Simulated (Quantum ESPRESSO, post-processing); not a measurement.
# Li2O (antifluorite type): gap and tunnelling decay against the lattice constant, part 2 of 2

Aim: the equilibrium lattice constant of Li2O (antifluorite type), and how gap and tunnelling decay along [001] change around it.

Quantum ESPRESSO 7.5; plane-wave DFT, PBE, GBRV ultrasoft pseudopotentials.

So far. Step 6 (Self-consistent run, a = 4.65 Å): The run needed 11 iterations to bring the estimated error under 1e-09 Ry.

## 9. Complex band structure, a = 4.79 Å (continued)

K across = (0, 0) in the cell's reciprocal vectors; values within 0.0025 1/Å of each other count once, columns are sorted by size at each energy, a dash where no further value was kept. Im kz of the slowest decaying states against energy, zero at the highest filled level of the SCF mesh:

| energy (eV) | decay 1 (Å⁻¹) | decay 2 (Å⁻¹) | decay 3 (Å⁻¹) |
| --- | --- | --- | --- |
| -1.08 | 0.746 | 1.58 | 1.87 |
| -0.81 | 0.761 | 1.56 | 1.86 |
| -0.54 | 0.767 | 1.55 | 1.85 |
| -0.27 | 0.767 | 1.54 | 1.84 |
| 0.00 | 0.023 | 0.764 | 1.52 |
| 0.27 | 0.234 | 0.351 | 0.757 |
| 0.54 | 0.311 | 0.479 | 0.748 |
| 0.81 | 0.359 | 0.566 | 0.736 |
| 1.08 | 0.391 | 0.633 | 0.723 |
| 1.35 | 0.412 | 0.687 | 0.707 |
| 1.62 | 0.425 | 0.689 | 0.731 |
| 1.89 | 0.432 | 0.669 | 0.769 |
| 2.16 | 0.432 | 0.647 | 0.801 |
| 2.43 | 0.428 | 0.623 | 0.83 |
| 2.70 | 0.418 | 0.595 | 0.855 |
| 2.97 | 0.403 | 0.565 | 0.877 |
| 3.24 | 0.382 | 0.531 | 0.897 |
| 3.51 | 0.354 | 0.492 | 0.915 |
| 3.78 | 0.315 | 0.446 | 0.932 |
| 4.05 | 0.262 | 0.39 | 0.948 |
| 4.32 | 0.179 | 0.319 | 0.963 |
| 4.59 | 0.212 | 0.978 | 1.22 |
| 4.86 | 0.993 | 1.2 | 1.38 |
| 5.13 | 1.01 | 1.18 | 1.34 |
| 5.40 | 1.03 | 1.16 | 1.29 |
| 5.67 | 0.139 | 1.06 | 1.13 |
| 5.94 | 0.241 | 1.11 | 1.13 |
| 6.21 | 0.299 | 1.08 | 1.12 |
| 6.48 | 0.34 | 1.06 | 1.10 |
| 6.75 | 0.37 | 1.03 | 1.08 |
| 7.02 | 0.392 | 1.00 | 1.06 |

## 10. Self-consistent run, a = 4.929 Å

a4.scf.in reads:

```
&control
  prefix = 'a4.scf'
  outdir = './out'
  pseudo_dir = './pseudo'
  calculation = 'scf'
  tprnfor = .true.
/
&system
  ibrav = 0
  nat = 6
  ntyp = 2
  ecutwfc = 40
  ecutrho = 200
  occupations = 'fixed'
  nbnd = 16
/
&electrons
  conv_thr = 1e-09
  mixing_beta = 0.6
  electron_maxstep = 120
/
ATOMIC_SPECIES
  O   15.9990  o_pbe_v1.2.uspp.F.UPF
  Li  6.9400  li_pbe_v1.4.uspp.F.UPF
CELL_PARAMETERS angstrom
  3.48532932446849 0.00000000000000 0.00000000000000
  0.00000000000000 3.48532932446849 0.00000000000000
  0.00000000000000 0.00000000000000 4.92900000000000
ATOMIC_POSITIONS crystal
  O   0.000000000000 0.000000000000 0.000000000000
  Li  0.500000000000 0.000000000000 0.250000000000
  Li  0.000000000000 0.500000000000 0.250000000000
  O   0.500000000000 0.500000000000 0.500000000000
  Li  0.500000000000 0.000000000000 0.750000000000
  Li  0.000000000000 0.500000000000 0.750000000000
K_POINTS automatic
  8 8 6 0 0 0
```

Command:

```console
$ OMP_NUM_THREADS=1 mpirun -n 2 pw.x -nk 2 -in a4.scf.in > a4.scf.out
```

It took 12 s on 2 MPI ranks of Intel Xeon Platinum 8488C (Sapphire Rapids), shared host; peak memory 0.18 GiB; 24 s of CPU time.

Numbers from this step:

| Property | Result |
| --- | --- |
| free energy | -1673.2558 eV |
| valence top, on the run's zero | 1.617 eV |
| conduction bottom, on the run's zero | 5.597 eV |
| gap by band count | 3.980 eV |

## 11. Complex bands with pwcond.x, a = 4.929 Å

a4.cbs.in reads:

```
&inputcond
  outdir = './out'
  prefixl = 'a4.scf'
  band_file = 'a4.cbs'
  ikind = 0
  ewind = 4.0
  epsproj = 1e-05
  nz1 = 7
  energy0 = 7.02
  denergy = -0.27
/
3
  0.00000000 0.00000000 1.00000000
  0.50000000 0.00000000 1.00000000
  0.50000000 0.50000000 1.00000000
31
```

Command:

```console
$ OMP_NUM_THREADS=1 mpirun -n 2 pwcond.x -in a4.cbs.in > a4.cbs.out
```

Elapsed: 45 s, on 2 MPI ranks; peak memory 0.14 GiB.

Numbers from this step:

```
peak of the smallest κ at the zone centre : 0.399 Å⁻¹
peak of the smallest κ at (1/2, 0)        : 1.054 Å⁻¹
```

K across = (0, 0) in the cell's reciprocal vectors; values within 0.0025 1/Å of each other count once, columns are sorted by size at each energy, a dash where no further value was kept. The Im kz of the slowest decaying states by energy, zero at the highest filled level of the SCF mesh:

| energy (eV) | decay 1 (Å⁻¹) | decay 2 (Å⁻¹) | decay 3 (Å⁻¹) |
| --- | --- | --- | --- |
| -1.08 | 0.724 | 1.57 | 1.86 |
| -0.81 | 0.743 | 1.56 | 1.85 |
| -0.54 | 0.752 | 1.54 | 1.84 |
| -0.27 | 0.754 | 1.53 | 1.83 |
| 0.00 | 0.019 | 0.751 | 1.51 |
| 0.27 | 0.227 | 0.36 | 0.746 |
| 0.54 | 0.3 | 0.49 | 0.737 |
| 0.81 | 0.344 | 0.578 | 0.726 |
| 1.08 | 0.372 | 0.645 | 0.712 |
| 1.35 | 0.389 | 0.696 | 0.699 |
| 1.62 | 0.397 | 0.678 | 0.744 |
| 1.89 | 0.399 | 0.658 | 0.781 |
| 2.16 | 0.394 | 0.636 | 0.814 |
| 2.43 | 0.383 | 0.611 | 0.842 |
| 2.70 | 0.364 | 0.583 | 0.868 |
| 3.24 | 0.303 | 0.514 | 0.911 |
| 3.51 | 0.252 | 0.472 | 0.931 |
| 3.78 | 0.172 | 0.421 | 0.949 |
| 4.05 | 0.357 | 0.967 | 1.25 |
| 4.32 | 0.266 | 0.986 | 1.22 |
| 4.59 | 0.06 | 1.01 | 1.20 |
| 4.86 | 1.03 | 1.18 | 1.28 |
| 5.13 | 1.07 | 1.16 | 1.22 |
| 5.40 | 0.205 | 1.13 | 1.13 |
| 5.67 | 0.279 | 1.11 | 1.11 |
| 5.94 | 0.326 | 1.08 | 1.10 |
| 6.21 | 0.36 | 1.06 | 1.08 |
| 6.48 | 0.385 | 1.03 | 1.06 |
| 6.75 | 0.404 | 1.00 | 1.04 |
| 7.02 | 0.418 | 0.972 | 1.02 |

## 12. The series side by side

Energy, gap and decay by lattice constant:

| a (Å) | energy over the lowest (eV a cell) | gap on the mesh (eV) | slowest κ at mid-gap (1/Å) | at k across | peak of κ at the zone centre (1/Å) |
| --- | --- | --- | --- | --- | --- |
| 4.371 | 0.395 | 5.32 | 0.460 | (1/2, 1/2) | 0.549 |
| 4.511 | 0.072 | 5.14 | 0.458 | (1/2, 1/2) | 0.508 |
| 4.650 | 0.000 | 4.96 | 0.456 | (1/2, 1/2) | 0.469 |
| 4.790 | 0.122 | 4.52 | 0.431 | the zone centre | 0.432 |
| 4.929 | 0.391 | 3.98 | 0.397 | the zone centre | 0.399 |

## 13. By hand

Through 10 Å of barrier T ∝ exp(−2κd) is exp(−20 × 0.460) = 0.0001 at a = 4.371 Å and exp(−20 × 0.397) = 0.00036 at 4.929 Å, interfaces aside.

## 14. Results

```yaml
lattice_constant_of_least_energy: 4.627 Å
at_a_4p371_a_gap_slowest_decay_at_mid_gap: 5.32 eV, 0.460 1/Å
at_a_4p511_a_gap_slowest_decay_at_mid_gap: 5.14 eV, 0.458 1/Å
at_a_4p650_a_gap_slowest_decay_at_mid_gap: 4.96 eV, 0.456 1/Å
at_a_4p790_a_gap_slowest_decay_at_mid_gap: 4.52 eV, 0.431 1/Å
at_a_4p929_a_gap_slowest_decay_at_mid_gap: 3.98 eV, 0.397 1/Å
```

In words: At a = 4.650 Å, the point nearest the energy minimum, the gap is 4.96 eV and the slowest state decays with κ = 0.456 1/Å at mid-gap (PBE, GBRV ultrasoft). A third-order Birch-Murnaghan fit puts the least energy at a = 4.627 Å. As the lattice grows from 4.37 to 4.93 Å the gap falls (5.32 to 3.98 eV) and the slowest decay at mid-gap falls (0.460 to 0.397 1/Å). The slowest decay moves between points: (1/2, 1/2) at 4.37 Å, (1/2, 1/2) at 4.51 Å, (1/2, 1/2) at 4.65 Å, the zone centre at 4.79 Å and the zone centre at 4.93 Å. In a two-band model κ at mid-gap is 0.5123 √(m* E_g/4) with m* in electron masses; the values here ask for m* of 0.60 to 0.64, while κ/E_g runs from 0.087 to 0.100 1/(Å eV). κ at mid-gap is interpolated between grid points. Where the gap is indirect this mass is a fitting number, not a band mass. The structure type is imposed. Only three points across the current were solved, and the gap is that of the SCF mesh. A semilocal gap is too small, and so are decay constants deep inside it.

[Logs are printed without paths, hosts, clocks, repeated set-up lines and the standing remarks that a program may print on its own settings, such as how far it seeks lower states.]

[Hosts, paths, dates, database ids (printed as entryN), source tags and the programs' standing remarks are cut or masked in the printed files.]

[Maps of the electrostatic potential energy from the unnamed code leave out the sawtooth potential of an applied field or a dipole correction, so their vacuum need not be flat; planar profiles and work functions include it.]
